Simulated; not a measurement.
# Acceptor Be_Al in Al2O3 (R-3c), localised or shallow

Aim: find out where the hole of Be_Al in Al2O3 (R-3c) sits and how deep its level is. The trial puts the hole on a neighbouring O atom. The model is a cell of 80 host atoms with 1 Al taken out and 1 Be put in.

Main program and level: unnamed code; plane-wave PAW DFT, PBE+U; relaxation of all atoms of a supercell; PAW set soft_1.

## Step 1: The starting structure

The cell holds 80 atoms: 31 Al, 1 Be and 48 O. Cell: a = 10.361 Å, b = 10.361 Å, c = 10.361 Å, α = 55.3°, β = 55.3°, γ = 55.3°. It derives from Al2O3 (space group R-3c). Nearest the centre at fractional (0.625, 0.278, 0.472): O49 at 0.00 Å, Be2 at 2.07 Å, Al41 at 2.07 Å, Al53 at 2.19 Å, Al54 at 2.19 Å, O16 at 2.55 Å, O80 at 2.55 Å, O18 at 2.65 Å.

Known beforehand: the electronic dielectric constant, (3.29, 3.29, 3.26), and the static one, (9.66, 9.66, 11.75), from a response run on this crystal (DFPT, PBEsol) at that run's own cell.

The cell's shortest repeat is 9.6 Å.

The centre named in tables marks the trial (one O atom next to the defect), and distances without another origin count from it. The distances above are those of the displaced start.

## Step 2: Relaxation with the hole, PBE+U (8 eV)

A Hubbard term on the orbitals that would hold the carrier penalises fractional filling; its size is not known beforehand, so several values are tried from the same distorted start. U acts on O p 8.0 eV, through orthogonalised atomic orbitals. To give the hole a place, the spin starts on one O atom next to the defect, with the atom or atoms nearest to it pushed away. The total moment is locked to that of one carrier.

q0_M1_trap.U8relax/input.yaml

```yaml
crystal:
  lattice:
    - [4.80788353, 2.77583285, 8.7484142]
    - [-4.80788353, 2.77583285, 8.7484142]
    - [0.0, -5.5516657, 8.7484142]
  atoms:
    - { symbol: Al, position: [0.323944, 0.323944, 0.323944] }
    - { symbol: Be, position: [0.404836, 0.441859, 0.421186] }
    - { symbol: Al, position: [0.073944, 0.073944, 0.073944] }
    - { symbol: Al, position: [0.176056, 0.176056, 0.176056] }
    - { symbol: O, position: [0.221925, 0.028075, 0.375] }
    - { symbol: O, position: [0.471925, 0.125, 0.278075] }
    - { symbol: O, position: [0.028075, 0.375, 0.221925] }
    - { symbol: O, position: [0.375, 0.221925, 0.028075] }
    - { symbol: O, position: [0.125, 0.278075, 0.471925] }
    - { symbol: O, position: [0.278075, 0.471925, 0.125] }
    - { symbol: Al, position: [0.323944, 0.323944, 0.823944] }
    - { symbol: Al, position: [0.426056, 0.426056, 0.926056] }
    - { symbol: Al, position: [0.073944, 0.073944, 0.573944] }
    - { symbol: Al, position: [0.176056, 0.176056, 0.676056] }
    - { symbol: O, position: [0.221925, 0.028075, 0.875] }
    - { symbol: O, position: [0.471925, 0.125, 0.778075] }
    - { symbol: O, position: [0.028075, 0.375, 0.721925] }
    - { symbol: O, position: [0.375, 0.221925, 0.528075] }
    - { symbol: O, position: [0.125, 0.278075, 0.971925] }
    - { symbol: O, position: [0.278075, 0.471925, 0.625] }
    - { symbol: Al, position: [0.323944, 0.823944, 0.323944] }
    - { symbol: Al, position: [0.426056, 0.926056, 0.426056] }
    - { symbol: Al, position: [0.073944, 0.573944, 0.073944] }
    - { symbol: Al, position: [0.176056, 0.676056, 0.176056] }
    - { symbol: O, position: [0.221925, 0.528075, 0.375] }
    - { symbol: O, position: [0.471925, 0.625, 0.278075] }
    - { symbol: O, position: [0.028075, 0.875, 0.221925] }
    - { symbol: O, position: [0.375, 0.721925, 0.028075] }
    - { symbol: O, position: [0.125, 0.778075, 0.471925] }
    - { symbol: O, position: [0.278075, 0.971925, 0.125] }
    - { symbol: Al, position: [0.323944, 0.823944, 0.823944] }
    - { symbol: Al, position: [0.426056, 0.926056, 0.926056] }
    - { symbol: Al, position: [0.073944, 0.573944, 0.573944] }
    - { symbol: Al, position: [0.176056, 0.676056, 0.676056] }
    - { symbol: O, position: [0.221925, 0.528075, 0.875] }
    - { symbol: O, position: [0.471925, 0.625, 0.778075] }
    - { symbol: O, position: [0.028075, 0.875, 0.721925] }
    - { symbol: O, position: [0.375, 0.721925, 0.528075] }
    - { symbol: O, position: [0.125, 0.778075, 0.971925] }
    - { symbol: O, position: [0.278075, 0.971925, 0.625] }
    - { symbol: Al, position: [0.845195, 0.328764, 0.30816] }
    - { symbol: Al, position: [0.926056, 0.426056, 0.426056] }
    - { symbol: Al, position: [0.573944, 0.073944, 0.073944] }
    - { symbol: Al, position: [0.676056, 0.176056, 0.176056] }
    - { symbol: O, position: [0.721925, 0.028075, 0.375] }
    - { symbol: O, position: [0.971925, 0.125, 0.278075] }
    - { symbol: O, position: [0.528075, 0.375, 0.221925] }
    - { symbol: O, position: [0.875, 0.221925, 0.028075] }
    - { symbol: O, position: [0.625, 0.278075, 0.471925], spin: 1.0 }
    - { symbol: O, position: [0.778075, 0.471925, 0.125] }
    - { symbol: Al, position: [0.823944, 0.323944, 0.823944] }
    - { symbol: Al, position: [0.926056, 0.426056, 0.926056] }
    - { symbol: Al, position: [0.56881, 0.053419, 0.584171] }
    - { symbol: Al, position: [0.68121, 0.165819, 0.696571] }
    - { symbol: O, position: [0.721925, 0.028075, 0.875] }
    - { symbol: O, position: [0.971925, 0.125, 0.778075] }
    - { symbol: O, position: [0.528075, 0.375, 0.721925] }
    - { symbol: O, position: [0.875, 0.221925, 0.528075] }
    - { symbol: O, position: [0.625, 0.278075, 0.971925] }
    - { symbol: O, position: [0.778075, 0.471925, 0.625] }
    - { symbol: Al, position: [0.823944, 0.823944, 0.323944] }
    - { symbol: Al, position: [0.926056, 0.926056, 0.426056] }
    - { symbol: Al, position: [0.573944, 0.573944, 0.073944] }
    - { symbol: Al, position: [0.676056, 0.676056, 0.176056] }
    - { symbol: O, position: [0.721925, 0.528075, 0.375] }
    - { symbol: O, position: [0.971925, 0.625, 0.278075] }
    - { symbol: O, position: [0.528075, 0.875, 0.221925] }
    - { symbol: O, position: [0.875, 0.721925, 0.028075] }
    - { symbol: O, position: [0.625, 0.778075, 0.471925] }
    - { symbol: O, position: [0.778075, 0.971925, 0.125] }
    - { symbol: Al, position: [0.823944, 0.823944, 0.823944] }
    - { symbol: Al, position: [0.926056, 0.926056, 0.926056] }
    - { symbol: Al, position: [0.573944, 0.573944, 0.573944] }
    - { symbol: Al, position: [0.676056, 0.676056, 0.676056] }
    - { symbol: O, position: [0.721925, 0.528075, 0.875] }
    - { symbol: O, position: [0.971925, 0.625, 0.778075] }
    - { symbol: O, position: [0.528075, 0.875, 0.721925] }
    - { symbol: O, position: [0.875, 0.721925, 0.528075] }
    - { symbol: O, position: [0.625, 0.778075, 0.971925] }
    - { symbol: O, position: [0.778075, 0.971925, 0.625] }
  host:
    repeats: [2, 2, 2]
    atoms:
      - { symbol: Al, position: [0.647888, 0.647888, 0.647888] }
      - { symbol: Al, position: [0.852112, 0.852112, 0.852112] }
      # ... 8 more atoms of the perfect host
basis:
  ecutwfc: 420
  xc_grid: 2
hamiltonian:
  xc: pbe
  hubbard:
    sites: [{ species: O, l: p, u_eff: 8.0 }]
    projectors: ortho-atomic
  pseudopotentials: { kind: paw, paw: { folder: soft_1 } }
kpoints:
  mp_grid: { grid: [1, 1, 1] }
magnetization:
  spin_polarized: true
  initial_magnetization: 1
  spin_locking: { lock_magnetization: hard }
scf:
  occupations: { method: fixed }
  max_iter: 100
output:
  forces: true
  charged_corrections:
    epsilon: [3.29, 3.29, 3.26]
    static_epsilon: [9.66, 9.66, 11.75]
    defect_position: [0.625, 0.278075, 0.471925]
relax:
  f_tol: 0.02
  max_steps: 60
  random_displacement: { amplitude: 0.04, seed: 6490 }
checkpoint:
  write: "../q0_M1_trap.U8relax.run"
  compress: false
  write_wavefunctions: true
  write_every: 100000
```

The run is started by

```
> dft run input.yaml --threads 4 --pin off --max-ram 9420MiB --backend cpu --events-out ev --progress --plain --runs-dir out
```

Numbers of over 12 decimals in the logs are rounded to 6 here.

Log:

```text
[... repeated set-up lines and file paths are left out, and long positions are rounded to six places ...]
Engine: dft, aarch64-unknown-linux-gnu
Pseudopotentials: kind: paw
Pseudopotential: Al, paw, valence charge 3, recommended cutoff 420 eV (normal), soft_1/Al.paw
Pseudopotential: Be, paw, valence charge 2, recommended cutoff 420 eV (normal), soft_1/Be.paw
Pseudopotential: O, paw, valence charge 6, recommended cutoff 420 eV (normal), soft_1/O.paw
Functional definition: PBE
  parameter kappa = 0.804
  parameter beta = 0.066725
  exchange = pbe_x(kappa = kappa, mu = beta*pi^2/3)
  correlation = pbe_c(beta = beta)
Crystal: 80 atoms, lattice volume = 700.532 Å³
Basis set: ecut = 420 eV, 13721 PW (Γ), exchange–correlation on 144×144×144 points (8 copies of the dense FFT grid, shifted against one another)
Bands: 272, of which v1, the nominal top of the filled ones, is band 192 counted from 1 (191 counted from 0)
Symmetry: 1 space group operations
k-points: 1
Non-local potential: Al, projectors of the file, l = 0: 2, l = 1: 2, l = 2: 1
Non-local potential: Be, projectors of the file, l = 0: 2, l = 1: 2, l = 2: 1
Non-local potential: O, projectors of the file, l = 0: 2, l = 1: 2, l = 2: 1
PAW form: soft (Blöchl's): semilocal exchange-correlation on the pseudo side does not see the compensation charge
PAW one-centre angular grid: Al, 110 points (default); XC on 64 Gauss nodes
PAW one-centre angular grid: Be, 110 points (default); XC on 64 Gauss nodes
PAW one-centre angular grid: O, 110 points (default); XC on 64 Gauss nodes
Initial density: superposition of atomic densities (chi_scale 0.1, normalization cell, long waves kept (reshape's long-wave potential 0.14 eV rms))
Starting moments: Σ|m| = 1 μB on 1 of 80 sites
Initial wavefunctions: pseudopotential atomic-orbital guess
Functional: x = pbe(κ = 0.804, μ = 0.219515), c = pbe(β = 0.066725)
SCF iter   1: F=—  HF=-43966.102106 eV  |F-HF|=—  |Δ(HF+E_count)|=         —  Δρ=7.58e-2 (↑7.46e-2 ↓7.58e-2)  dr2=1.46e2  dr2_m=3.67e-1  M=1.000 μB ∫|m|=1.170 μB  β_m=0.30  ethr=3.10e-3  ⟨swp⟩=5.0  Hψ=1642  notcnv=0  defer=154
preconditioner: auto → Resta (q_TF=auto, 2.467 Å⁻¹)  ε∞=3.1  [insulator: Δε(μ)=0.459 eV  Ē_g=18.843 eV  n_scr=174 (ndim 8)  ℏωp=27.5 eV  f_vac=0.000  ε∞_Penn≈3.1]
spin=Collinear: Resta preconditioning applied to the charge; magnetization (m = ρ↑ − ρ↓) channel mixes plain (no charge-response kernel on spin).
SCF iter   2: F=—  HF=-43964.977594 eV  |F-HF|=—  |Δ(HF+E_count)|=    1.12e0  Δρ=3.92e-2 (↑3.78e-2 ↓3.92e-2)  dr2=4.25e1  dr2_m=2.11e-1  M=1.000 μB ∫|m|=1.130 μB  β_m=0.49  ethr=3.10e-3  ⟨swp⟩=2.0  Hψ=954  notcnv=0  defer=154
SCF iter   3: F=—  HF=-43977.128578 eV  |F-HF|=—  |Δ(HF+E_count)|=    1.22e1  Δρ=1.21e-2 (↑1.15e-2 ↓1.21e-2)  dr2=2.61e0  dr2_m=2.78e-2  M=1.000 μB ∫|m|=1.179 μB  β_m=0.65  ethr=3.10e-3  ⟨swp⟩=3.0  Hψ=887  notcnv=0  defer=154
SCF iter   4: F=—  HF=-43978.398436 eV  |F-HF|=—  |Δ(HF+E_count)|=    1.27e0  Δρ=2.77e-3 (↑2.77e-3 ↓2.68e-3)  dr2=9.23e-2  dr2_m=1.01e-3  M=1.000 μB ∫|m|=1.101 μB  β_m=0.82  ethr=6.81e-4  ⟨swp⟩=3.5  Hψ=949  notcnv=0  defer=156
SCF iter   5: F=—  HF=-43978.458197 eV  |F-HF|=—  |Δ(HF+E_count)|=   5.98e-2  Δρ=8.30e-4 (↑8.30e-4 ↓6.87e-4)  dr2=1.00e-2  dr2_m=1.36e-4  M=1.000 μB ∫|m|=1.072 μB  β_m=0.75  ethr=2.41e-5  ⟨swp⟩=3.0  Hψ=750  notcnv=0  defer=157
SCF iter   6: F=—  HF=-43978.458749 eV  |F-HF|=—  |Δ(HF+E_count)|=   5.52e-4  Δρ=1.87e-4 (↑1.70e-4 ↓1.87e-4)  dr2=5.69e-4  dr2_m=1.16e-5  M=1.000 μB ∫|m|=1.069 μB  β_m=0.83  ethr=2.61e-6  ⟨swp⟩=2.5  Hψ=779  notcnv=0  defer=157
SCF iter   7: F=—  HF=-43978.459816 eV  |F-HF|=—  |Δ(HF+E_count)|=   1.07e-3  Δρ=8.13e-5 (↑5.54e-5 ↓8.13e-5)  dr2=8.52e-5  dr2_m=5.59e-6  M=1.000 μB ∫|m|=1.068 μB  β_m=0.92  ethr=1.48e-7  ⟨swp⟩=2.0  Hψ=931  notcnv=0  defer=157
SCF iter   8: F=—  HF=-43978.459953 eV  |F-HF|=—  |Δ(HF+E_count)|=   1.37e-4  Δρ=6.01e-5 (↑4.11e-5 ↓6.01e-5)  dr2=3.12e-5  dr2_m=4.40e-6  M=1.000 μB ∫|m|=1.068 μB  β_m=0.95  ethr=2.22e-8  ⟨swp⟩=2.0  Hψ=775  notcnv=0  defer=157
SCF iter   9: F=—  HF=-43978.459995 eV  |F-HF|=—  |Δ(HF+E_count)|=   4.28e-5  Δρ=4.47e-5 (↑1.26e-5 ↓4.47e-5)  dr2=6.47e-6  dr2_m=3.47e-6  M=1.000 μB ∫|m|=1.068 μB  β_m=0.97  ethr=2.61e-9  ⟨swp⟩=2.0  Hψ=1646  notcnv=0
iter 10 did not close the SCF: its close was put off for a magnetic moment that had not settled (scf_convergence_deferred on its scf_iter line)
SCF iter  10: F=-43978.460075 eV  HF=-43978.460067 eV  |F-HF|=8.08e-6  |Δ(HF+E_count)|=   7.20e-5  Δρ=3.70e-5 (↑1.29e-5 ↓3.70e-5)  dr2=5.60e-6  dr2_m=2.19e-6  M=1.000 μB ∫|m|=1.068 μB  β_m=0.99  ethr=1.69e-9  ⟨swp⟩=4.0  Hψ=1522  notcnv=0
iter 11 did not close the SCF: its close was put off for a magnetic moment that had not settled (scf_convergence_deferred on its scf_iter line)
SCF iter  11: F=-43978.460136 eV  HF=-43978.460133 eV  |F-HF|=2.96e-6  |Δ(HF+E_count)|=   6.58e-5  Δρ=2.86e-5 (↑1.40e-5 ↓2.86e-5)  dr2=4.82e-6  dr2_m=1.15e-6  M=1.000 μB ∫|m|=1.068 μB  β_m=0.99  ethr=1.46e-9  ⟨swp⟩=2.0  Hψ=1833  notcnv=0
SCF iter  12: F=-43978.460200 eV  HF=-43978.460198 eV  |F-HF|=1.64e-6  |Δ(HF+E_count)|=   6.49e-5  Δρ=1.47e-5 (↑3.17e-6 ↓1.47e-5)  dr2=6.68e-7  dr2_m=3.72e-7  M=1.000 μB ∫|m|=1.068 μB  ethr=1.26e-9  ⟨swp⟩=1.5  Hψ=1791  notcnv=0
SCF 1 converged in 12 iterations: F = -43978.460200 eV  dr2 = 6.68e-7
  greatest PAW one-centre occupation: 0.874 electrons in one spin orbital (limit 2), on the O atom at site 48 (counted from 0), in its partial waves of l = 0
relax step   1: F+E_penalty+E_count = -43978.46019965 eV  Δ(F+E_penalty+E_count) = +0.000e0 eV  max|allowed force component| = 4.029e0 eV/Å  Δτ_max = 0.0000 Å  (12 SCF iters, dr2 threshold 1.00e-5 eV, accepted)
[... the SCF cycles and remarks between the steps are left out from here to the last step ...]
relax step   2: F+E_penalty+E_count = -43980.38277971 eV  Δ(F+E_penalty+E_count) = -1.923e0 eV  max|allowed force component| = 1.723e0 eV/Å  Δτ_max = 0.0653 Å  (11 SCF iters, dr2 threshold 1.00e-4 eV, accepted)
relax step   3: F+E_penalty+E_count = -43981.16794932 eV  Δ(F+E_penalty+E_count) = -7.852e-1 eV  max|allowed force component| = 8.028e-1 eV/Å  Δτ_max = 0.2000 Å  (14 SCF iters, dr2 threshold 1.00e-4 eV, accepted)
relax step   4: F+E_penalty+E_count = -43981.40253677 eV  Δ(F+E_penalty+E_count) = -2.346e-1 eV  max|allowed force component| = 4.646e-1 eV/Å  Δτ_max = 0.0505 Å  (10 SCF iters, dr2 threshold 1.00e-4 eV, accepted)
relax step   5: F+E_penalty+E_count = -43981.57434980 eV  Δ(F+E_penalty+E_count) = -1.718e-1 eV  max|allowed force component| = 5.144e-1 eV/Å  Δτ_max = 0.2000 Å  (12 SCF iters, dr2 threshold 4.69e-5 eV, accepted)
relax step   6: F+E_penalty+E_count = -43981.64704163 eV  Δ(F+E_penalty+E_count) = -7.269e-2 eV  max|allowed force component| = 1.764e-1 eV/Å  Δτ_max = 0.1124 Å  (11 SCF iters, dr2 threshold 8.86e-5 eV, accepted)
relax step   7: F+E_penalty+E_count = -43981.67647603 eV  Δ(F+E_penalty+E_count) = -2.943e-2 eV  max|allowed force component| = 1.231e-1 eV/Å  Δτ_max = 0.0303 Å  (12 SCF iters, dr2 threshold 3.66e-6 eV, accepted)
relax step   8: F+E_penalty+E_count = -43981.59596977 eV  Δ(F+E_penalty+E_count) = +8.051e-2 eV  max|allowed force component| = 5.398e-1 eV/Å  Δτ_max = 0.1501 Å  (13 SCF iters, dr2 threshold 1.78e-6 eV, rejected (line search))
relax step   9: F+E_penalty+E_count = -43981.69134784 eV  Δ(F+E_penalty+E_count) = -1.487e-2 eV  max|allowed force component| = 1.101e-1 eV/Å  Δτ_max = 0.0410 Å  (14 SCF iters, accepted)
relax step  10: F+E_penalty+E_count = -43981.69205633 eV  Δ(F+E_penalty+E_count) = -7.085e-4 eV  max|allowed force component| = 9.819e-2 eV/Å  Δτ_max = 0.0063 Å  (7 SCF iters, dr2 threshold 5.91e-6 eV, accepted)
relax step  11: F+E_penalty+E_count = -43981.69262774 eV  Δ(F+E_penalty+E_count) = -5.714e-4 eV  max|allowed force component| = 3.642e-2 eV/Å  Δτ_max = 0.0056 Å  (4 SCF iters, dr2 threshold 7.66e-6 eV, accepted)
SCF iter   1: F=—  HF=-43981.692566 eV  |F-HF|=—  |Δ(HF+E_count)|=         —  Δρ=1.69e-4 (↑1.03e-4 ↓1.69e-4)  dr2=3.64e-4  dr2_m=3.27e-5  M=1.000 μB ∫|m|=1.076 μB  β_m=0.30  ethr=1.24e-6  ⟨swp⟩=4.5  Hψ=1052  notcnv=0  defer=157
SCF iter   2: F=—  HF=-43981.692521 eV  |F-HF|=—  |Δ(HF+E_count)|=   4.41e-5  Δρ=1.19e-4 (↑7.15e-5 ↓1.19e-4)  dr2=1.83e-4  dr2_m=1.70e-5  M=1.000 μB ∫|m|=1.076 μB  β_m=0.65  ethr=9.49e-8  ⟨swp⟩=1.0  Hψ=560  notcnv=0  defer=153
SCF iter   3: F=—  HF=-43981.692487 eV  |F-HF|=—  |Δ(HF+E_count)|=   3.40e-5  Δρ=1.38e-5 (↑1.27e-5 ↓1.38e-5)  dr2=3.87e-6  dr2_m=9.16e-8  M=1.000 μB ∫|m|=1.076 μB  β_m=0.70  ethr=4.77e-8  ⟨swp⟩=2.0  Hψ=775  notcnv=0  defer=152
SCF iter   4: F=—  HF=-43981.693021 eV  |F-HF|=—  |Δ(HF+E_count)|=   5.34e-4  Δρ=5.81e-6 (↑5.12e-6 ↓5.81e-6)  dr2=6.17e-7  dr2_m=1.44e-8  M=1.000 μB ∫|m|=1.076 μB  β_m=0.77  ethr=1.01e-9  ⟨swp⟩=2.0  Hψ=775  notcnv=0  defer=152
iter 5 did not close the SCF: its close was put off for a magnetic moment that had not settled (scf_convergence_deferred on its scf_iter line)
SCF iter   5: F=-43981.693021 eV  HF=-43981.693021 eV  |F-HF|=3.32e-8  |Δ(HF+E_count)|=   7.01e-8  Δρ=2.37e-6 (↑1.13e-6 ↓2.37e-6)  dr2=2.96e-8  dr2_m=8.31e-9  M=1.000 μB ∫|m|=1.076 μB  β_m=0.89  ethr=2.61e-11  ⟨swp⟩=3.0  Hψ=1318  notcnv=0
iter 6 did not close the SCF: its close was put off for a magnetic moment that had not settled (scf_convergence_deferred on its scf_iter line)
SCF iter   6: F=-43981.693021 eV  HF=-43981.693021 eV  |F-HF|=1.73e-8  |Δ(HF+E_count)|=   7.34e-8  Δρ=1.72e-6 (↑5.93e-7 ↓1.72e-6)  dr2=1.18e-8  dr2_m=4.90e-9  M=1.000 μB ∫|m|=1.076 μB  β_m=0.94  ethr=7.72e-12  ⟨swp⟩=1.0  Hψ=1327  notcnv=0
SCF iter   7: F=-43981.693021 eV  HF=-43981.693021 eV  |F-HF|=9.27e-9  |Δ(HF+E_count)|=   5.78e-8  Δρ=1.38e-6 (↑5.30e-7 ↓1.38e-6)  dr2=8.49e-9  dr2_m=2.98e-9  M=1.000 μB ∫|m|=1.076 μB  ethr=3.07e-12  ⟨swp⟩=1.0  Hψ=1412  notcnv=0
SCF 12 converged in 7 iterations: F = -43981.693021 eV  dr2 = 8.49e-9
relax step  12: F+E_penalty+E_count = -43981.69302146 eV  Δ(F+E_penalty+E_count) = -3.937e-4 eV  max|allowed force component| = 1.203e-2 eV/Å  Δτ_max = 0.0036 Å  (7 SCF iters, accepted)
NSCF: frozen V_eff on 1 k-points
the band table was solved once a step of the walk had ended and its energy, with any forces and stress, was formed, with the checks that follow a solve (2153 applications of the Hamiltonian). They found nothing against the state; [...]
SCF converged after 7 iterations
Stability checked in part: among states of this total moment the steps that led to this state did not find it unstable. No probe was made; neither looks for a lower state of another moment (fixed_total_moment; see scf.lower_state_search)
Magnetization: 1.0000 μB (192.0000 up, 191.0000 down)
Absolute magnetization: 1.0758 μB (∫|ρ↑−ρ↓|, with the PAW one-centre terms)
Spin contamination: 0.0025 ħ² per cell (⟨S²⟩ above its minimum at these occupations)
Per-site moments (μB) at R_I (Å): [(1.8235332998997332e-6, 0.775210), (-0.000147897, 0.641608), (-9.615963050412031e-6, 0.766667), [... 77 left out ...]
Free energy (F): -43981.693021 eV
Harris-Foulkes:  -43981.693021 eV  (|F-HF|=9.27e-9)
Internal energy: -43981.693021 eV  (E = F + TS)
E sigma→0 (E₀):  -43981.693021 eV
Fermi energy:    5.092792 (↑ 5.082154, ↓ 5.092792) eV
--- Per-component energies (eV) ---
  E_band       = -170.745714
  E_kinetic    = 9195.775663
  E_local      = -16359.243949  (includes V_loc(G=0)·N_el)
  E_nonlocal   = 2831.515392
  E_hartree    = 6324.549228
  E_xc         = -4706.112498
  E_vxc        = -5421.336437  (∫ρ·V_xc dr)
  E_hubbard    = 116.000229  (on-site DFT+U / exact-exchange correction)
  E_vhub       = -784.667581  (the Hubbard potential's part of the band-sum identity)
  E_paw        = -22492.713560  (= ΣΔE_a)
  E_vpaw       = -2281.927052  (= ΣTr[D̂ρ^β])
  E_aug_tail   = 0.039539  (compensation charges beyond the density's cutoff)
  E_ewald      = -18891.503066
  E_smearing   = -0.000000  (= −TS)
  E_closure    = 0.000000  (closes the sum)
  Σ components = -43981.693021   (vs F -43981.693021, Δ=0.00e0)
--- Forces (eV/Å), atoms counted from 1 ---
  atom   1  Al    -0.00311085    -0.00203243    -0.00657791
  atom   2  Be     0.00158669    -0.00249951     0.00114713
  [... 13 atoms left out ...]
  atom  16  O      0.00207990     0.00195997    -0.00086540
  [... 1 atom left out ...]
  atom  18  O      0.00444396     0.00714284     0.00277799
  [... 22 atoms left out ...]
  atom  41  Al     0.00122053     0.00182567     0.00084252
  [... 7 atoms left out ...]
  atom  49  O     -0.00064921    -0.00032308    -0.00224528
  [... 3 atoms left out ...]
  atom  53  Al     0.00199383    -0.00050958     0.00000734
  atom  54  Al    -0.00256300    -0.00251029     0.00441184
  [... 3 atoms left out ...]
  atom  58  O      0.00246971     0.00043349     0.00213201
  [... 6 atoms left out ...]
  atom  65  O      0.00268346    -0.00092945    -0.00001472
  [... 14 atoms left out ...]
  atom  80  O      0.00222272    -0.00187758    -0.00120338
  max |Σ_I F_I| component: 2.19e-5 eV/Å
--- Band table (eV) ---
  k-point 0 ↑: bands = ["-11.4882", "-11.0144", "-10.2632", "-10.2325", [... 264 left out ...] "20.0474", "20.0913", "20.1055", "20.1195"]
  k-point 0 ↓: bands = ["-11.2002", "-10.3353", "-10.2354", "-10.2205", [... 264 left out ...] "20.0638", "20.1014", "20.1075", "20.1543"]
Occupation matrices written to <dir>
--- Relaxed structure (12 steps of the walk, 11 accepted, 0 SCFs on fresh bases) ---
  F+E_penalty+E_count = -43981.69302146 eV   max|allowed force component| = 1.203e-2 eV/Å
  atoms:
    - { symbol: Al, position: [0.334857, 0.320362, 0.329972] }
    - { symbol: Be, position: [0.358135, 0.514004, 0.420498] }
    [... 13 atoms left out ...]
    - { symbol: O, position: [0.472132, 0.124851, 0.773634] }
    [... 1 atom left out ...]
    - { symbol: O, position: [0.371314, 0.207126, 0.532930] }
    [... 22 atoms left out ...]
    - { symbol: Al, position: [0.839219, 0.330740, 0.311983] }
    [... 7 atoms left out ...]
    - { symbol: O, position: [0.650954, 0.262689, 0.467547] }
    [... 3 atoms left out ...]
    - { symbol: Al, position: [0.559183, 0.073063, 0.577726] }
    - { symbol: Al, position: [0.685263, 0.169076, 0.680643] }
    [... 3 atoms left out ...]
    - { symbol: O, position: [0.880980, 0.221274, 0.528125] }
    [... 6 atoms left out ...]
    - { symbol: O, position: [0.722430, 0.526491, 0.373066] }
    [... 14 atoms left out ...]
    - { symbol: O, position: [0.780525, 0.972866, 0.625920] }
```

Elapsed: 3.1 min, on 4 threads of Arm Neoverse V1, shared host; peak memory 1.5 GiB.

[end of part 1 of 3]

[Logs are printed without paths, hosts, clocks, repeated set-up lines and the standing remarks that a program may print on its own settings, such as how far it seeks lower states.]

[Hosts, paths, dates, database ids (printed as entryN), source tags and the programs' standing remarks are cut or masked in the printed files.]

[For some hosts the program warned that the k-mesh of the response run may be too coarse for force constants and the static dielectric constant; such warnings are not shown here.]
